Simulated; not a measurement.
**GeS2 monolayer (2H) under uniaxial strain along a, the zigzag direction, with the width clamped**

Wanted: the shifts of the zone-centre modes of GeS2 monolayer (2H) with strain.

Method: DFT PBE, scalar-relativistic, plane waves, PAW; PAW set soft_1.

Report form: the programs' logs are mostly left out.

## 1. Starting point

The cell holds 3 atoms: 1 Ge and 2 S. Its edges and angles: a = 3.470 Å, b = 3.470 Å, c = 30.000 Å, α = 90.0°, β = 90.0°, γ = 120.0°. Vacuum lies along c. The height across the vacuum is the one that the program set for its solve, not the one typed.

## 2. Relaxation

The cell and atoms are relaxed, since residual forces and stress would shift the frequencies. The program lengthens the typed cell of 20.0 Å along the normal to 30.0 Å, as its cut-off of the electrostatics needs, and moves no atom.

input.yaml

```yaml
crystal:
  lattice:
    - [3.47, 0.0, 0.0]
    - [-1.735, 3.00511, 0.0]
    - [0.0, 0.0, 20.0]
  atoms:
    - { symbol: Ge, position: [0.333333, 0.666667, 0.5] }
    - { symbol: S, position: [0.666667, 0.333333, 0.5775] }
    - { symbol: S, position: [0.666667, 0.333333, 0.4225] }
  periodic: [true, true, false]
kpoints:
  mp_grid: { grid: [15, 15, 1] }
hamiltonian:
  xc: pbe
  pseudopotentials: { kind: paw, paw: { folder: soft_1 } }
scf:
  occupations: { method: gaussian, width: 0.1 }
output:
  forces: true
  stress: true
  eigenvalues: true
  write_density: true
  write_potential: true
  elf: true
  volumetric_format: npy
relax:
  adjacent_minimum: "off"
  f_tol: 0.005
  max_steps: 80
  cell: { stress_2d_tol: 0.02 }
```

Run with:

```
dft run input.yaml --threads 4 --pin off --max-ram 16384MiB --backend cpu --events-out ev --progress --plain --runs-dir out
```

It took 31 s on 4 threads of Arm Neoverse V1, shared host; peak memory 0.62 GiB; 2 min of CPU time.

Step by step:

```tsv
step	energy less that of the first step (eV)	largest force component (eV/Å)	volume (Å³)
1	0.0000	0.2683	312.83
2	-0.0455	0.2652	299.60
3	-0.0108	0.8606	297.21
4	-0.0513	0.0358	297.38
5	-0.0514	0.0006	297.58
6*	-0.0509	0.0010	297.58
```

Relaxation steps marked * repeat the geometry before them on a plane-wave basis chosen anew for their cell, so energy and pressure can jump there. Relaxation step 3 was tried and not accepted.

The run keeps the 12 symmetry operations that it works with, so distortions that break them were not tested.

```tsv
cell as run	before	after	change
a (Å)	3.470	3.384	-2.5 %
b (Å)	3.470	3.384	-2.5 %
```

The atoms that moved most (Å, along periodic axes as changes of fractional coordinates times the final cell, across vacuum about the mean position):

```tsv
atom	dx	dy	dz	length
S2	0.000	0.000	-0.015	0.015
S3	0.000	0.000	0.015	0.015
```

Final coordinates:

```
Ge S
1.0
     3.38437    0.00000    0.00000
    -1.69218    2.93095    0.00000
     0.00000    0.00000   30.00000
Ge S
1 2
Direct
  0.33333 0.66667 0.33333
  0.66667 0.33333 0.38449
  0.66667 0.33333 0.28218
```

This step gave:

```yaml
gap_on_the_k_mesh: 0 eV
area_per_atom: 3.306 Å²
```

ELF in the ac plane at fractional y = 0.333, with atoms of S within 0.2 Å of it. It is the smooth field of the valence electrons, not physical close to the nuclei.

Ten even steps from '0' (0.00) to '9' (0.85), each cell a mean:
```
00000000000000000
00000000000000000
00000000000000000
00000000000000000
00000000000000000
00000000000000000
00000000000000000
00000000000000000
00000000000000000
00000000000000000
00000000000000000
00000000000000000
00000000001111000
21000135788988875
74101589985446999
54333456665555666
54333467775556777
73101489986567999
20000124677777654
00000000000000000
00000000000000000
00000000000000000
00000000000000000
00000000000000000
```
Columns run along a (3.4 Å), rows up along c (30.0 Å). Atoms in or near the plane, at fractional coordinates: S at (0.67, 0.38), S at (0.67, 0.28).

Valence density in the ac plane at fractional y = 0.333, with atoms of S within 0.2 Å of it. It is the smooth field of the valence electrons, not physical close to the nuclei.

Ten steps, logarithmic in the rise over the least value, from '0' (0.00 × 1e-1 e/Å³) to '9' (9.89 × 1e-1 e/Å³), each cell a mean:
```
00000000000000000
00000000000000000
00000000000000000
00000000000000000
00000000000000000
00000000000000000
00000000000000000
00000000000000000
00000000000000000
00000000000000000
00000000000000000
00000000000000000
00000000000000000
32111234556666543
75545678999999998
77777777888888887
77666778899999988
65444578999999998
21111123344444432
00000000000000000
00000000000000000
00000000000000000
00000000000000000
00000000000000000
```
Columns run along a (3.4 Å), rows up along c (30.0 Å). Atoms in or near the plane, at fractional coordinates: S at (0.67, 0.38), S at (0.67, 0.28).

Electrostatic potential energy in the ac plane at fractional y = 0.333, with atoms of S within 0.2 Å of it. With pseudopotentials it is smooth inside the atoms' cores, unlike the true potential.

Ten even steps from '0' (-32 eV) to '9' (0 eV), each cell a mean:
```
99999999999999999
99999999999999999
99999999999999999
99999999999999999
99999999999999999
99999999999999999
99999999999999999
99999999999999999
99999999999999999
99999999999999999
99999999999999999
99999999999999999
99999999999999999
99999999999999999
89999885200000036
77666777655445677
77777777543333467
89999986321111247
99999999999999999
99999999999999999
99999999999999999
99999999999999999
99999999999999999
99999999999999999
```
Columns run along a (3.4 Å; values clipped at the 3rd and 97th percentile), rows up along c (30.0 Å). Atoms in or near the plane, at fractional coordinates: S at (0.67, 0.38), S at (0.67, 0.28).

## 3. Tight relaxation

Phonons need small forces and stress, so the relaxation is finished with tight tolerances on 15×15×1 k points.

input.yaml, the sections that differ from step 2:

```yaml
crystal:
  lattice:
    - [3.3843656698, 0.0, 0.0]
    - [-1.6921828349, 2.9309466457, 0.0]
    - [0.0, 0.0, 30.0]
  atoms:
    - { symbol: Ge, position: [0.3333333333, 0.6666666667, 0.3333333333] }
    - { symbol: S, position: [0.6666666667, 0.3333333333, 0.3844870163] }
    - { symbol: S, position: [0.6666666667, 0.3333333333, 0.2821796503] }
  periodic: [true, true, false]
scf:
  occupations: { method: methfessel_paxton, width: 0.2 }
relax:
  adjacent_minimum: "off"
  f_tol: 0.001
  max_steps: 60
  cell: { stress_2d_tol: 0.002 }
# kpoints, hamiltonian, output: as in step 2
```

The job ended after 23 s (4 threads; peak memory 0.61 GiB).

Little changed from the start: no atom moved by 0.005 Å and no cell edge by 0.1 %.

Valence density in the ac plane at fractional y = 0.333, with atoms of S within 0.2 Å of it. It is the smooth field of the valence electrons, not physical close to the nuclei.

Ten steps, logarithmic in the rise over the least value, from '0' (0.00 × 1e-1 e/Å³) to '9' (9.89 × 1e-1 e/Å³), each cell a mean:
```
00000000000000000
00000000000000000
00000000000000000
00000000000000000
00000000000000000
00000000000000000
00000000000000000
00000000000000000
00000000000000000
00000000000000000
00000000000000000
00000000000000000
00000000000000000
32111234556666543
75545678999999998
77777777888888887
77666778899999988
65444578999999998
21111123344444432
00000000000000000
00000000000000000
00000000000000000
00000000000000000
00000000000000000
```
Columns run along a (3.4 Å), rows up along c (30.0 Å). Atoms in or near the plane, at fractional coordinates: S at (0.67, 0.38), S at (0.67, 0.28).

Electrostatic potential energy in the ac plane at fractional y = 0.333, with atoms of S within 0.2 Å of it. With pseudopotentials it is smooth inside the atoms' cores, unlike the true potential.

Ten even steps from '_' (-32 eV) to '@' (0 eV), each cell a mean:
```
@@@@@@@@@@@@@@@@@@@@@@@@@@@@@@@@@@
@@@@@@@@@@@@@@@@@@@@@@@@@@@@@@@@@@
@@@@@@@@@@@@@@@@@@@@@@@@@@@@@@@@@@
@@@@@@@@@@@@@@@@@@@@@@@@@@@@@@@@@@
@@@@@@@@@@@@@@@@@@@@@@@@@@@@@@@@@@
@@@@@@@@@@@@@@@@@@@@@@@@@@@@@@@@@@
@@@@@@@@@@@@@@@@@@@@@@@@@@@@@@@@@@
@@@@@@@@@@@@@@@@@@@@@@@@@@@@@@@@@@
@@@@@@@@@@@@@@@@@@@@@@@@@@@@@@@@@@
@@@@@@@@@@@@@@@@@@@@@@@@@@@@@@@@@@
@@@@@@@@@@@@@@@@@@@@@@@@@@@@@@@@@@
@@@@@@@@@@@@@@@@@@@@@@@@@@@@@@@@@@
@@@@@@@@@@@@@@@@@@@@@@@@@@@@@@@@@@
@@@@@@@@@@@@@@@@@@@@@@@@@@@@@@@@@@
%%@@@@@@@@%%%%++::____________--**
####******######**++++====++**####
################++==--------==**##
%%@@@@@@@@@@%%**--::........::==##
@@@@@@@@@@@@@@@@@@@@@@@@@@@@@@@@@@
@@@@@@@@@@@@@@@@@@@@@@@@@@@@@@@@@@
@@@@@@@@@@@@@@@@@@@@@@@@@@@@@@@@@@
@@@@@@@@@@@@@@@@@@@@@@@@@@@@@@@@@@
@@@@@@@@@@@@@@@@@@@@@@@@@@@@@@@@@@
@@@@@@@@@@@@@@@@@@@@@@@@@@@@@@@@@@
```
Columns run along a (3.4 Å; values clipped at the 3rd and 97th percentile), rows up along c (30.0 Å). Atoms in or near the plane, at fractional coordinates: S at (0.67, 0.38), S at (0.67, 0.28).

ELF in the ac plane at fractional y = 0.333, with atoms of S within 0.2 Å of it. It is the smooth field of the valence electrons, not physical close to the nuclei.

Ten even steps from '0' (0.00) to '9' (0.85), each cell a mean:
```
00000000000000000
00000000000000000
00000000000000000
00000000000000000
00000000000000000
00000000000000000
00000000000000000
00000000000000000
00000000000000000
00000000000000000
00000000000000000
00000000000000000
00000000001111000
21000135788988875
74101589985446999
54333456665555666
54333567775556777
73101489986567999
20000124677777654
00000000000000000
00000000000000000
00000000000000000
00000000000000000
00000000000000000
```
Columns run along a (3.4 Å), rows up along c (30.0 Å). Atoms in or near the plane, at fractional coordinates: S at (0.67, 0.38), S at (0.67, 0.28).

The largest force component left is 0.42 meV/Å, within the tolerances set.

## 4. Modes at rest

The force constants come from the linear response of the density to a displacement.

The modes at rest are the reference of the series.

input.yaml, the sections that differ from step 3:

```yaml
crystal:
  lattice:
    - [3.3840616871, 0.0, 0.0]
    - [-1.6920308435, 2.930683389, 0.0]
    - [0.0, 0.0, 30.0]
  atoms:
    - { symbol: Ge, position: [0.3333333333, 0.6666666667, 0.3333333333] }
    - { symbol: S, position: [0.6666666667, 0.3333333333, 0.3844891739] }
    - { symbol: S, position: [0.6666666667, 0.3333333333, 0.2821774928] }
  periodic: [true, true, false]
output:
  eigenvalues: true
phonons:
  method: dfpt
# kpoints, hamiltonian, scf: as in step 3
# relax: removed
```

It took 42 s on 4 threads; peak memory 1.4 GiB.

Numbers from this step:

```yaml
sum_rule_residual_before_enforcement: 1.06e-5 eV/Å²
point_group: -6m2
highest_optical_mode_at_the_zone_centre_no_lo_to_term: 360.7 cm⁻¹
lowest_optical_zone_centre_mode: -194.4 cm⁻¹
```

Patterns of degenerate modes are one choice out of their space. Modes at Γ, with each element's share of the kinetic energy (negative means imaginary):

```tsv
mode	frequency (cm⁻¹)	symmetry	Ge %	S %
1	-194.4	E''	0	100
2	-194.4	E''	0	100
3	0.0	acoustic	53	47
4	0.0	acoustic	53	47
5	0.0	acoustic	53	47
6	176.6	E'	47	53
7	176.6	E'	47	53
8	334.4	A2''	47	53
9	360.7	A1'	0	100
```

Displacements in mode 1 (-194.4 cm⁻¹), the largest set to 1:
```
Ge1  0.00  0.00  0.00
S2   1.00  0.29  0.00
S3  -1.00 -0.29  0.00
```

Displacements in mode 6 (176.6 cm⁻¹), the largest set to 1:
```
Ge1  0.88  0.00  0.00
S2  -1.00  0.00  0.00
S3  -1.00  0.00  0.00
```

Before it was imposed, the acoustic sum rule was missed by 1.1e-5 eV/Å². Small misses are needed for a sound result but don't prove that mesh and cutoff are converged. The lowest optical mode is imaginary, 194.4i cm⁻¹, so the energy falls along it.

## 5. A member of the series: uniaxial strain of +5 % along a, the zigzag direction, with the width clamped

The cell takes a uniaxial strain of +5 % along a, the zigzag direction, with the width clamped. The cell is held, and the atoms relax in it.

input.yaml, the sections that differ from step 4:

```yaml
crystal:
  lattice:
    - [3.5532647716, 0.0, 0.0]
    - [-1.7766323858, 2.930683389, 0.0]
    - [0.0, 0.0, 30.0]
  atoms:
    - { symbol: Ge, position: [0.3343976697, 0.6687953393, 0.3333333333] }
    - { symbol: S, position: [0.6661344985, 0.332268997, 0.3844821321] }
    - { symbol: S, position: [0.6661344985, 0.332268997, 0.2821845346] }
  periodic: [true, true, false]
output:
  forces: true
  stress: true
  eigenvalues: true
relax:
  adjacent_minimum: "off"
  f_tol: 0.001
  max_steps: 60
# kpoints, hamiltonian, scf: as in step 4
# phonons: removed
```

Elapsed: 48 s, on 4 threads; peak memory 0.77 GiB.

Hardly anything moved in the relaxation; the energy changed by under 0.2 meV an atom.

This step gave:

* area per atom: 3.471 Å²

The largest force component left is 0.14 meV/Å.

## 6. Zone-centre modes of the member: uniaxial strain of +5 % along a, the zigzag direction, with the width clamped

The zone-centre modes follow for uniaxial strain of +5 % along a, the zigzag direction, with the width clamped.

input.yaml, the sections that differ from step 5:

```yaml
crystal:
  lattice:
    - [3.5532647716, 0.0, 0.0]
    - [-1.7766323858, 2.930683389, 0.0]
    - [0.0, 0.0, 30.0]
  atoms:
    - { symbol: Ge, position: [0.3348759106, 0.6697518212, 0.3333333333] }
    - { symbol: S, position: [0.665895378, 0.331790756, 0.3844972941] }
    - { symbol: S, position: [0.665895378, 0.331790756, 0.2821693725] }
  periodic: [true, true, false]
output:
  eigenvalues: true
phonons:
  method: dfpt
# kpoints, hamiltonian, scf: as in step 5
# relax: removed
```

Elapsed: 74 s, on 4 threads; peak memory 1.5 GiB; 4.7 min of CPU time.

Numbers from this step:

```
sum-rule residual before enforcement                    : 1.28e-5 eV/Å²
point group                                             : mm2
highest optical mode at the zone centre (no LO-TO term) : 361.2 cm⁻¹
lowest optical zone-centre mode                         : -215.8 cm⁻¹
```

Patterns of degenerate modes are one choice out of their space. The modes at Γ (shares of kinetic energy by element, %) (negative means imaginary):

```tsv
mode	frequency (cm⁻¹)	symmetry	Ge %	S %
1	-215.8	A2	0	100
2	-201.5	B1	0	100
3	0.0	acoustic	53	47
4	0.0	acoustic	53	47
5	0.0	acoustic	53	47
6	137.6	B2	47	53
7	172.9	A1	47	53
8	313.6	B1	47	53
9	361.2	A1	0	100
```

Displacements in mode 1 (-215.8 cm⁻¹), the largest set to 1:
```
Ge1  0.00  0.00  0.00
S2   1.00  0.00  0.00
S3  -1.00  0.00  0.00
```

Displacements in mode 6 (137.6 cm⁻¹), the largest set to 1:
```
Ge1  0.88  0.00  0.00
S2  -1.00  0.00  0.00
S3  -1.00  0.00  0.00
```

The lowest optical mode is imaginary, 215.8i cm⁻¹, so the energy falls along it, and the highest lies at 361.2 cm⁻¹.

## 7. A member of the series: uniaxial strain of -3 % along a, the zigzag direction, with the width clamped

The cell takes a uniaxial strain of -3 % along a, the zigzag direction, with the width clamped. The cell is held, and the atoms relax in it.

input.yaml, the sections that differ from step 6:

```yaml
crystal:
  lattice:
    - [3.2825398364, 0.0, 0.0]
    - [-1.6412699182, 2.930683389, 0.0]
    - [0.0, 0.0, 30.0]
  atoms:
    - { symbol: Ge, position: [0.3334755952, 0.6669511904, 0.3333333333] }
    - { symbol: S, position: [0.6665955357, 0.3331910714, 0.3845789112] }
    - { symbol: S, position: [0.6665955357, 0.3331910714, 0.2820877555] }
  periodic: [true, true, false]
output:
  forces: true
  stress: true
  eigenvalues: true
relax:
  adjacent_minimum: "off"
  f_tol: 0.001
  max_steps: 60
# kpoints, hamiltonian, scf: as in step 6
# phonons: removed
```

It took 40 s on 4 threads; peak memory 0.74 GiB.

Hardly anything moved in the relaxation; the energy changed by under 0.2 meV an atom.

Numbers from this step:

```
area per atom : 3.207 Å²
```

The largest force component left is 0.15 meV/Å.

## 8. Modes of this member: uniaxial strain of -3 % along a, the zigzag direction, with the width clamped

The zone-centre modes follow for uniaxial strain of -3 % along a, the zigzag direction, with the width clamped.

input.yaml, the sections that differ from step 7:

```yaml
crystal:
  lattice:
    - [3.2825398364, 0.0, 0.0]
    - [-1.6412699182, 2.930683389, 0.0]
    - [0.0, 0.0, 30.0]
  atoms:
    - { symbol: Ge, position: [0.3337701057, 0.6675402114, 0.3333333333] }
    - { symbol: S, position: [0.6664482804, 0.3328965609, 0.3846466833] }
    - { symbol: S, position: [0.6664482804, 0.3328965609, 0.2820199834] }
  periodic: [true, true, false]
output:
  eigenvalues: true
phonons:
  method: dfpt
# kpoints, hamiltonian, scf: as in step 7
# relax: removed
```

Wall time 59 s (4 threads); peak memory 1.4 GiB.

Numbers from this step:

```yaml
sum_rule_residual_before_enforcement: 2.44e-5 eV/Å²
highest_optical_mode_at_the_zone_centre_no_lo_to_term: 354.1 cm⁻¹
lowest_optical_zone_centre_mode: -184.9 cm⁻¹
```

Patterns of degenerate modes are one choice out of their space. Modes at Γ, with each element's share of the kinetic energy (negative means imaginary):

```tsv
mode	frequency (cm⁻¹)	symmetry	Ge %	S %
1	-184.9	B1	0	100
2	-174.9	A2	0	100
3	0.0	acoustic	53	47
4	0.0	acoustic	53	47
5	0.0	acoustic	53	47
6	178.6	A1	47	53
7	191.7	B2	47	53
8	332.7	B1	47	53
9	354.1	A1	0	100
```

The lowest optical mode is imaginary, 184.9i cm⁻¹, so the energy falls along it, and the highest lies at 354.1 cm⁻¹.

## 9. All members side by side

The members are set side by side, also those not shown above.

Energies are extrapolated to zero smearing, and E0 is that at rest; imaginary frequencies occur in the series; the cell is clamped and the atoms are relaxed; all runs use 15×15×1 k points and Methfessel-Paxton smearing of 0.2 eV. State of the crystal along the series:

```tsv
strain (%)	E - E0 (meV/atom)
-3	9.294
-2	4.098
-1	1.033
0	0
1	0.8811
2	3.544
3	7.867
4	13.75
5	21.09
```

Optical modes are counted from below at rest and tracked from member to member by their patterns, and modes that stay within 0.3 cm⁻¹ of each other stand once; labels, where given, are those at rest, then, where named, those of the strained cell; imaginary frequencies occur in the series; the cell is clamped and the atoms are relaxed; all runs use 15×15×1 k points and Methfessel-Paxton smearing of 0.2 eV. Optical modes along the series:

```tsv
strain (%)	optical mode 1 E'' to A2 single part (cm⁻¹)	optical mode 2 E'' single part (cm⁻¹)	optical mode 3 E' single part (cm⁻¹)	optical mode 4 E' to A1 single part (cm⁻¹)	optical mode 5 A2'' (cm⁻¹)	optical mode 6 A1' to A1 (cm⁻¹)
-3	-174.9	-184.9	191.7	178.6	332.7	354.1
-2	-182	-188.8	187.3	177.6	334.5	356.3
-1	-188.5	-191.9	182.3	177	335.1	358.5
0	-194.4	-194.4	176.6	176.6	334.4	360.7
1	-199.8	-196.5	170.1	176.1	332.4	363.2
2	-204.7	-198.2	162.9	175.5	328.9	365.9
3	-209	-199.7	155	174.6	324.2	368.2
4	-212.8	-200.9	146.4	173.7	318.8	367.3
5	-215.8	-201.5	137.6	172.9	313.6	361.2
```

Value and slope at zero strain of a cubic (a lower polynomial where under five rows exist) through the rows within 2 % of rest. Slopes at rest:

```tsv
mode	frequency (cm⁻¹)	shift per percent of strain (cm⁻¹)
optical mode 3 E' single part	176.6	-6.09
optical mode 4 E' to A1 single part	176.6	-0.43
optical mode 5 A2''	334.4	-1.35
optical mode 6 A1' to A1	360.7	2.33
```

## 10. Outcome

```json
{
  "members": "9",
  "highest optical mode at the zone centre (no LO-TO term), at rest": "360.7 cm⁻¹",
  "optical mode 3 E' single part, shift per percent": "-6.09 cm⁻¹",
  "optical mode 4 E' to A1 single part, shift per percent": "-0.43 cm⁻¹",
  "optical mode 5 A2'', shift per percent": "-1.35 cm⁻¹",
  "optical mode 6 A1' to A1, shift per percent": "2.33 cm⁻¹"
}
```

The strain lowers the symmetry: the level at 176.6 cm⁻¹ splits, into 137.6 and 172.9 cm⁻¹ at +5 %. Within 2 % of rest optical mode 5 A2'' bends away from a straight line, so a single slope holds only near rest. The fastest shift in the table of slopes is -6.1 cm⁻¹ for each percent (optical mode 3 E' single part). The width is clamped, so the contraction across the strain that a free sheet shows is left out. A mode is imaginary at strain (%) -3, -2, -1, 0, 1, 2, 3, 4 and 5, where this structure is not a minimum. These are harmonic frequencies at zero temperature: anharmonic shifts, linewidths and thermal expansion are left out. With no gap, or one that is small against the smearing, the frequencies hang on the k mesh and the smearing, most of all near Kohn anomalies. A semilocal functional can close a gap that the real compound would have, so the metallic treatment may be an artefact of the level. The starting cell was built on a prototype and not taken from a measurement. Only the zone centre was solved, so an instability at another wavevector cannot show here.

[Logs are printed without paths, hosts, clocks, repeated set-up lines and the standing remarks that a program may print on its own settings, such as how far it seeks lower states.]

[Hosts, paths, dates, database ids (printed as entryN), source tags and the programs' standing remarks are cut or masked in the printed files.]
